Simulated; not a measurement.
# From PBEsol to G0W0: Ti2CO2/Ti2CO2 (MXene bilayer)

How far does one-shot GW move the PBEsol gap of Ti2CO2/Ti2CO2 (MXene bilayer)?

Main program and level: unnamed code; PBEsol, then G0W0 on it, plane waves, PAW.

Report form: the programs' logs are mostly left out.

In doubt: masses and optical values from hybrid runs of this build are listed as unsure (in some of the runs), which bears on the screening that GW takes from such a start.

**1. Starting point**

The cell holds 10 atoms: 2 C, 4 Ti and 4 O. Its edges and angles: a = 3.030 Å, b = 3.030 Å, c = 50.600 Å, α = 90.0°, β = 90.0°, γ = 120.0°. Regions: layer 1 (Ti2CO2), 5 atoms (1 C, 2 Ti and 2 O); layer 2 (Ti2CO2), 5 atoms (1 C, 2 Ti and 2 O). Vacuum lies along c.

The start is a generated structure, not a measured one. In the band run's own cell and settings the largest force is 0.10 eV/Å. The Coulomb interaction is cut off across the vacuum.

The logs state that the PAW files were generated under PBE.

**2. Relaxing the structure**

The structure is relaxed first.

This step: DFT, PBEsol-D3(BJ), plane waves, PAW; PAW set soft_1.

input.yaml reads:

```yaml
crystal:
  lattice:
    - [3.03, 0.0, 0.0]
    - [-1.515, 2.6240569735, 0.0]
    - [0.0, 0.0, 50.6]
  atoms:
    - { symbol: C, position: [0.0, 0.0, 0.4288537549] }
    - { symbol: Ti, position: [0.3333333333, 0.6666666667, 0.4545454545] }
    - { symbol: Ti, position: [0.6666666667, 0.3333333333, 0.4031620553] }
    - { symbol: O, position: [0.6666666667, 0.3333333333, 0.4733201581] }
    - { symbol: O, position: [0.3333333333, 0.6666666667, 0.3843873518] }
    - { symbol: C, position: [0.6666666667, 0.3333333333, 0.5711462451] }
    - { symbol: Ti, position: [0.3333333333, 0.6666666667, 0.5968379447] }
    - { symbol: Ti, position: [0.0, 0.0, 0.5454545455] }
    - { symbol: O, position: [0.0, 0.0, 0.6156126482] }
    - { symbol: O, position: [0.3333333333, 0.6666666667, 0.5266798419] }
  periodic: [true, true, false]
kpoints:
  mp_grid: { grid: [9, 9, 1] }
hamiltonian:
  xc: pbesol
  dispersion: d3bj
  pseudopotentials: { kind: paw, paw: { folder: soft_1 }, xc_functional: pbe }
scf:
  occupations: { method: fermi_dirac, width: 0.02 }
relax:
  f_tol: 0.01
  max_steps: 100
  cell: {}
```

Launch:

```sh
$ dft run input.yaml --threads 4 --pin off --max-ram 17510MiB --backend cpu --events-out ev --progress --plain --runs-dir out
```

The job ended after 87 s (4 threads of Arm Neoverse V1, shared host; peak memory 0.89 GiB).

Relaxation path:

```csv
step,energy less that of the first step (eV),largest force component (eV/Å),volume (Å³)
1,0.0000,1.0116,402.32
2,-0.2497,0.4332,392.59
3,-0.2747,0.0571,390.81
4,-0.2779,0.0597,390.70
5,-0.2783,0.0093,390.58
6,-0.2783,0.0309,390.67
7,-0.2783,0.0008,390.67
8*,-0.2725,0.0014,390.67
9,-0.2726,0.0014,390.54
10*,-0.2725,0.0014,390.54
```

Relaxation steps marked * repeat the geometry before them on a plane-wave basis chosen anew for their cell, so energy and pressure can jump there. Relaxation step 6 was tried and not accepted.

The run keeps the 6 symmetry operations that it works with, so distortions that break them were not tested.

```
cell as run  before  after  change
      a (Å)   3.030  2.985  -1.5 %
      b (Å)   3.030  2.985  -1.5 %
```

The atoms that moved most (Å, along periodic axes as changes of fractional coordinates times the final cell, across vacuum about the mean position):

```csv
atom,dx,dy,dz,length
O5,0.000,0.000,0.282,0.282
O9,0.000,0.000,-0.282,0.282
Ti3,0.000,0.000,0.241,0.241
Ti7,0.000,0.000,-0.240,0.240
C1,0.000,0.000,0.232,0.232
C6,0.000,0.000,-0.232,0.232
Ti2,0.000,0.000,0.225,0.225
Ti8,0.000,0.000,-0.222,0.222
```

**3. Bands along the symmetry lines**

Levels along a band path and on the mesh show where this functional puts the band edges.

This step: DFT, PBEsol, plane waves, PAW; PAW set soft_1.

The cell differs from the one that the last finished run ended in (c 50.600 → 45.500 Å).

input.yaml reads:

```yaml
crystal:
  lattice:
    - [2.9853103339, 0.0, 0.0]
    - [-1.4926551669, 2.5853545873, 0.0]
    - [0.0, 0.0, 45.5]
  atoms:
    - { symbol: C, position: [0.0, 0.0, 0.425971892] }
    - { symbol: Ti, position: [0.3333333333, 0.6666666667, 0.4543806362] }
    - { symbol: Ti, position: [0.6666666667, 0.3333333333, 0.3975927658] }
    - { symbol: O, position: [0.6666666667, 0.3333333333, 0.4740695029] }
    - { symbol: O, position: [0.3333333333, 0.6666666667, 0.3776272809] }
    - { symbol: C, position: [0.6666666667, 0.3333333333, 0.5740211048] }
    - { symbol: Ti, position: [0.3333333333, 0.6666666667, 0.6024019226] }
    - { symbol: Ti, position: [0.0, 0.0, 0.5456576763] }
    - { symbol: O, position: [0.0, 0.0, 0.6223727191] }
    - { symbol: O, position: [0.3333333333, 0.6666666667, 0.5258329942] }
  periodic: [true, true, false]
kpoints:
  mp_grid: { grid: [9, 9, 1] }
  band_path:
    path:
      - [0, 0, 0]
      - [0.5, 0, 0]
      - [0.3333333333333, 0.3333333333333, 0]
      - [0, 0, 0]
    npoints: 10
hamiltonian:
  xc: pbesol
  pseudopotentials: { kind: paw, paw: { folder: soft_1 }, xc_functional: pbe }
scf:
  occupations: { method: fermi_dirac, width: 0.02 }
  n_extra_bands: 7
output:
  eigenvalues: true
  forces: true
  stress: true
  write_density: true
  write_potential: true
  elf: true
  volumetric_format: npy
```

Elapsed: 21 s, on 4 threads; peak memory 0.96 GiB.

This step gave:

```
filled bands                    : 40
gap                             : 0.1257 eV
valence top at                  : Γ
conduction bottom at            : M
least direct gap                : 0.5107 eV
cell height                     : 45.5 Å
thickness between outer atoms   : 11.14 Å
ionisation potential (top face) : 5.703 eV
electron affinity (top face)    : 5.577 eV
```

Over mesh and path the gap is 0.126 eV, from k = Γ to k = (0.500, 0.000, 0.000). The least direct gap found is 0.511 eV, at k = Γ. The program's warnings for this run: xc potential rough in thin density.

Electronic bands along the path, in eV, zero at the top of the highest nominally filled band:

```csv
point,band 37,band 38,band 39,band 40,band 41,band 42,band 43,band 44
Γ,-0.13,-0.13,0.00,0.00,0.51,0.51,0.63,0.63
halfway,-1.61,-1.60,-1.48,-1.45,0.43,0.56,1.38,1.50
M,-2.06,-1.93,-1.69,-1.57,0.13,0.27,1.48,1.63
halfway,-2.70,-2.56,-2.36,-2.24,0.74,0.87,1.51,1.65
K,-3.10,-3.08,-2.95,-2.92,1.06,1.18,1.50,1.52
halfway,-2.37,-2.24,-1.77,-1.62,0.65,0.77,1.56,1.67
Γ,-0.13,-0.13,0.00,0.00,0.51,0.51,0.63,0.63
```

Valence density in the ca plane at fractional y = 0.333, with atoms of Ti and O and C within 0.2 Å of it. It is the smooth field of the valence electrons, not physical close to the nuclei.

Ten steps, logarithmic in the rise over the least value, from '0' (0 e/Å³) to '9' (11 e/Å³), each cell a mean:
```
00000000000000000001235654322223554210122223
00000000000000000000147986321235786410011123
00000000000000000000148997311135897410001124
00000000000000000000137885322225776310011123
00000000000000000001234553332223443210122223
00000000000000000001333223333333221101233333
00000000000000000002333223343343211001244443
00000000000000000001233323333333321101233333
```
Columns run along c (16.0 Å, from fractional 0.21 to 0.56 of the cell), rows up along a (3.0 Å). Atoms in or near the plane, at fractional coordinates: Ti at (0.40, 0.67), O at (0.47, 0.67).

ELF in the ca plane at fractional y = 0.333, with atoms of Ti and O and C within 0.2 Å of it. It is the smooth field of the valence electrons, not physical close to the nuclei.

Ten even steps from '0' (0.00) to '9' (0.82), each cell a mean:
```
25542452126998301221127999621133100000000000
68883121269899610001279748962100000000000000
78784011279579710001389416973100000000000000
58872231159899600011269868951110000000000000
23432563114887201331125898511233210000000000
52126873111232004752111454111367520000000000
74248984221000016862210231112368631000000000
41126873111342004652112564111266520000000000
```
Columns run along c (16.0 Å, from fractional 0.38 to 0.74 of the cell), rows up along a (3.0 Å). Atoms in or near the plane, at fractional coordinates: Ti at (0.40, 0.67), O at (0.47, 0.67), C at (0.57, 0.67).

**4. G0W0 on the 6×6×1 mesh**

G0W0 replaces the xc potential by a self-energy built once from the orbitals of the start. Levels are corrected in the window of bands that the input names, at points of the mesh.

This step: G0W0 on PBEsol, plane waves, PAW; PAW set soft_1.

input.yaml, the sections that differ from step 3:

```yaml
kpoints:
  mp_grid: { grid: [6, 6, 1] }
scf:
  occupations: { method: fixed }
  convergence: { dr2_threshold: 1.0e-10 }
gw:
  n_empty_bands: 325
  ecut_chi: 55.0
  qp_bands: [v3, c3]
  qp_kpoints: band_edges
  screening: { model: contour_deformation }
# crystal, hamiltonian: as in step 3
# output: removed
```

Wall time 5.2 min (4 threads); peak memory 3.5 GiB; 20 min of CPU time.

Numbers from this step:

```yaml
bands_summed: 365
plane_waves_in_the_screening_matrix: 313
q_points_in_the_mesh: 36
g0w0_gap_over_the_corrected_points: 0.8631 eV
k_of_the_valence_top: 0, 0, 0
k_of_the_conduction_bottom: 0, -0.5, 0
starting_gap_on_the_mesh: 0.04814 eV
z_at_the_valence_top: 0.6612
z_at_the_conduction_bottom: 0.6480
least_direct_g0w0_gap_over_the_corrected_points: 1.398 eV
```

Over 5 of 7 irreducible mesh points the G0W0 gap is 0.863 eV, from k = Γ to k = (0.000, -0.500, 0.000). The PBEsol gap of this run on the mesh is 0.048 eV. So narrow a start can be a gap between bands that have crossed; their order was not checked, and G0W0 on such a start is not to be relied on at the edges. The two states that bound the G0W0 gap lie that far apart at the start, so the correction of the gap is 0.863 − 0.048 = +0.815 eV. The start of this run differs from the step before in mesh (9×9×1 and 6×6×1) and occupations. The program's warnings for this run: metallic iterate. The program marks 15 of the 30 corrected levels as in doubt (energies apart, Σc rises), among them the conduction bottom.

Labels follow the order of the start: v1 is the top filled band, c1 the lowest empty one; levels that stay degenerate share a row, the window can cut a multiplet, doubted levels are not marked in this list, bands outside the window were not corrected, and the list may be a part of the corrected levels. Levels before and after the correction, in eV, zero at the valence-band top of each column:

|  | conduction bottom | valence top |
| --- | --- | --- |
| Kohn-Sham | 0.05 | 0.00 |
| G0W0 | 0.86 | 0.00 |

```
                   level  occupation  energy (eV)
Kohn-Sham           Γ v3           2       -0.198
Kohn-Sham        Γ v2-v1           2        0.000
Kohn-Sham        Γ c1-c2           0        0.431
Kohn-Sham           Γ c3           0        0.618
Kohn-Sham  (0 -0.5 0) v3           2       -1.937
Kohn-Sham  (0 -0.5 0) v2           2       -1.757
Kohn-Sham  (0 -0.5 0) v1           2       -1.566
Kohn-Sham  (0 -0.5 0) c1           0        0.048
Kohn-Sham  (0 -0.5 0) c2           0        0.251
Kohn-Sham  (0 -0.5 0) c3           0        1.403
     G0W0           Γ v3           2       -0.200
     G0W0        Γ v2-v1           2        0.000
     G0W0        Γ c1-c2           0        1.398
     G0W0           Γ c3           0        1.586
     G0W0  (0 -0.5 0) v3           2       -2.166
     G0W0  (0 -0.5 0) v2           2       -1.879
     G0W0  (0 -0.5 0) v1           2       -1.686
     G0W0  (0 -0.5 0) c1           0        0.863
     G0W0  (0 -0.5 0) c2           0        1.014
     G0W0  (0 -0.5 0) c3           0        2.337
```

The parts of the quasiparticle energy for the two states that bound the G0W0 gap, in eV on the run's own scale (QP = start + Σx + Σc − Vxc, with Σc at the quasiparticle energy):

```csv
edge,k,band,start,Σx,Σc,Vxc,Z,QP
valence top,Γ,39,−5.711,−19.559,1.636,−18.441,0.661,−5.193
conduction bottom,"(0.000, -0.500, 0.000)",41,−5.663,−14.311,−4.346,−19.989,0.648,−4.330
```

**5. Spin-orbit coupling in PBEsol**

This run has two-component orbitals with spin-orbit coupling.

This step: DFT, PBEsol with spin-orbit coupling, plane waves, PAW; PAW set soft_1.

Changes to input.yaml since step 4:

```diff
@@ -18,14 +18,22 @@
 kpoints:
-  mp_grid: { grid: [6, 6, 1] }
+  mp_grid: { grid: [9, 9, 1] }
+  band_path:
+    path: [[0.0, 0.0, 0.0], [0.5, 0.0, 0.0], [0.3333333333, 0.3333333333, 0.0]]
+    npoints: 1
 hamiltonian:
   xc: pbesol
-  pseudopotentials: { kind: paw, paw: { folder: soft_1 }, xc_functional: pbe }
+  pseudopotentials: { kind: paw_fr, paw: { folder: soft_1 }, xc_functional: pbe }
 scf:
-  occupations: { method: fixed }
-  convergence: { dr2_threshold: 1.0e-10 }
-gw:
-  n_empty_bands: 325
-  ecut_chi: 55.0
-  qp_bands: [v3, c3]
-  qp_kpoints: band_edges
-  screening: { model: contour_deformation }
+  occupations: { method: fermi_dirac, width: 0.02 }
+  n_extra_bands: 14
+magnetization:
+  noncollinear: true
+  spin_orbit: true
+output:
+  eigenvalues: true
+  forces: true
+  stress: true
+  write_density: true
+  write_potential: true
+  elf: true
+  volumetric_format: npy
```

The job ended after 2 min (4 threads; peak memory 3 GiB).

This step gave:

* gap: 0.1178 eV
* valence top at: Γ
* conduction bottom at: M
* least direct gap: 0.5017 eV
* cell height: 45.5 Å
* thickness between outer atoms: 11.14 Å
* ionisation potential (top face): 5.695 eV
* electron affinity (top face): 5.577 eV

Over mesh and listed points the gap is 0.118 eV, from k = Γ to k = (0.500, 0.000, 0.000). The least direct gap found is 0.502 eV, at k = Γ. PBEsol+SOC against PBEsol: 0.118 − 0.126 = −0.008 eV, with the same mesh, set of files (read in its fully relativistic form for the spin-orbit run) and cutoff, and both edges at the same k points. The spin-orbit run sees mesh and listed points alone, so its gap is an upper bound: the coupling can move an edge off these points, the more so as this crystal has no centre of inversion, and the change over the zone, its sign included where it is small, is not known. The program's warnings for this run: xc potential rough in thin density.

**6. Side by side**

Each gap is the least one over the points named; times are wall times on shared hosts, not benchmarks. A G0W0 time includes the run's own self-consistent start. Runs with listed points see these and the mesh alone, so an edge that moves elsewhere is missed. Rows marked * are further runs, not shown as steps, whose inputs differ from the G0W0 step on the same start in the columns given; solver thresholds can differ too. Rows marked ? have an edge level that the program doubts. Symmetry makes (0.500, 0.000, 0.000) and (0.000, -0.500, 0.000) one point.

```csv
level,mesh,"files, cutoff","bands summed, screening",points,gap (eV),valence top,conduction bottom,least direct gap (eV),time
PBEsol,9×9×1,"soft_1 PAW, 420 eV",-,mesh and path,0.126,Γ,"(0.500, 0.000, 0.000)",0.511,21 s
PBEsol+SOC,9×9×1,"soft_1 PAW, 420 eV",-,mesh and listed points,0.118,Γ,"(0.500, 0.000, 0.000)",0.502,2 min
G0W0@PBEsol*?,6×6×1,"soft_1 PAW, 420 eV","171, 30 eV",5 of 7 irreducible mesh points,0.801,Γ,"(0.000, -0.500, 0.000)",1.515,91 s
G0W0@PBEsol?,6×6×1,"soft_1 PAW, 420 eV","365, 55 eV",5 of 7 irreducible mesh points,0.863,Γ,"(0.000, -0.500, 0.000)",1.398,5.2 min
```

**7. What came out**

| Property | Result |
| --- | --- |
| PBEsol gap over mesh and path | 0.126 eV, from k = Γ to k = (0.500, 0.000, 0.000) |
| G0W0@PBEsol gap over 5 of 7 irreducible mesh points | 0.863 eV, from k = Γ to k = (0.000, -0.500, 0.000) |
| PBEsol+SOC gap over mesh and listed points | 0.118 eV |
| GW settings | 6×6×1 mesh, 325 empty bands, screening to 55 eV, PAW set soft_1 files |
| known limits | finite bands, screening cutoff and k mesh; no spin-orbit coupling in G0W0; screening cutoff under 40 eV in some runs |

In words: Over 5 of 7 irreducible mesh points the G0W0 gap is 0.863 eV, from k = Γ to k = (0.000, -0.500, 0.000). The PBEsol gap of this run on the mesh is 0.048 eV. So narrow a start can be a gap between bands that have crossed; their order was not checked, and G0W0 on such a start is not to be relied on at the edges. The two states that bound the G0W0 gap lie that far apart at the start, so the correction of the gap is 0.863 − 0.048 = +0.815 eV. The valence state moves by −5.193 − (−5.711) = +0.518 eV and the conduction state by −4.330 − (−5.663) = +1.333 eV, on the run's own scale; how far single levels stand from their limit in bands is not shown. Both edges that PBEsol shows over mesh and path lie at k points where levels were corrected. Levels at other points were not corrected, so a lower G0W0 gap elsewhere in the zone is not ruled out. From 171 bands and 30 eV to 365 bands and 55 eV the gap moves by 0.863 − 0.801 = +0.062 eV; bands and screening cutoff rise together, so their parts are not told apart. Two runs can't test a law of convergence, so the limit is not known. G0W0 on other starts in this series, not shown as steps and not all at these settings: 0.914 eV on HSE06 (6×6×1, soft_1 PAW, 191 bands, 33 eV). PBEsol+SOC against PBEsol: 0.118 − 0.126 = −0.008 eV, with the same mesh, set of files (read in its fully relativistic form for the spin-orbit run) and cutoff, and both edges at the same k points. The spin-orbit run sees mesh and listed points alone, so its gap is an upper bound: the coupling can move an edge off these points, the more so as this crystal has no centre of inversion, and the change over the zone, its sign included where it is small, is not known. What spin-orbit coupling does to the G0W0 levels was not computed, so no sum with the G0W0 gap is formed. For the G0W0 step: the program's warnings for this run: metallic iterate. The program marks 15 of the 30 corrected levels as in doubt (energies apart, Σc rises), among them the conduction bottom. For the further run with 171 bands on the 6×6×1 mesh, the program warns: metallic iterate. The G0W0 runs are scalar-relativistic. No pair of G0W0 runs that differ in the mesh alone is shown (6×6×1 is a supercell whose nearest images lie 18 Å apart), so the error from the mesh is not known here. G0W0 is shown with one set of atomic data (soft_1 PAW), so the error from the files is not known here. A screening cutoff under 40 eV is crude: G0W0@PBEsol with 171 bands at 30 eV.

[Paths, hosts, dates, memory and timing lines, banners, echoed tables and standing remarks are left out of the program output.]

[Logs are printed without paths, hosts, clocks, repeated set-up lines and the standing remarks that a program may print on its own settings, such as how far it seeks lower states.]

[Runs of the session that timed out or met a known fault of the program may be left out.]

[Cells called generated may have been cut or substituted from an entry of the Crystallography Open Database or the Materials Project.]

[Hosts, paths, dates, database ids (printed as entryN), source tags and the programs' standing remarks are cut or masked in the printed files.]
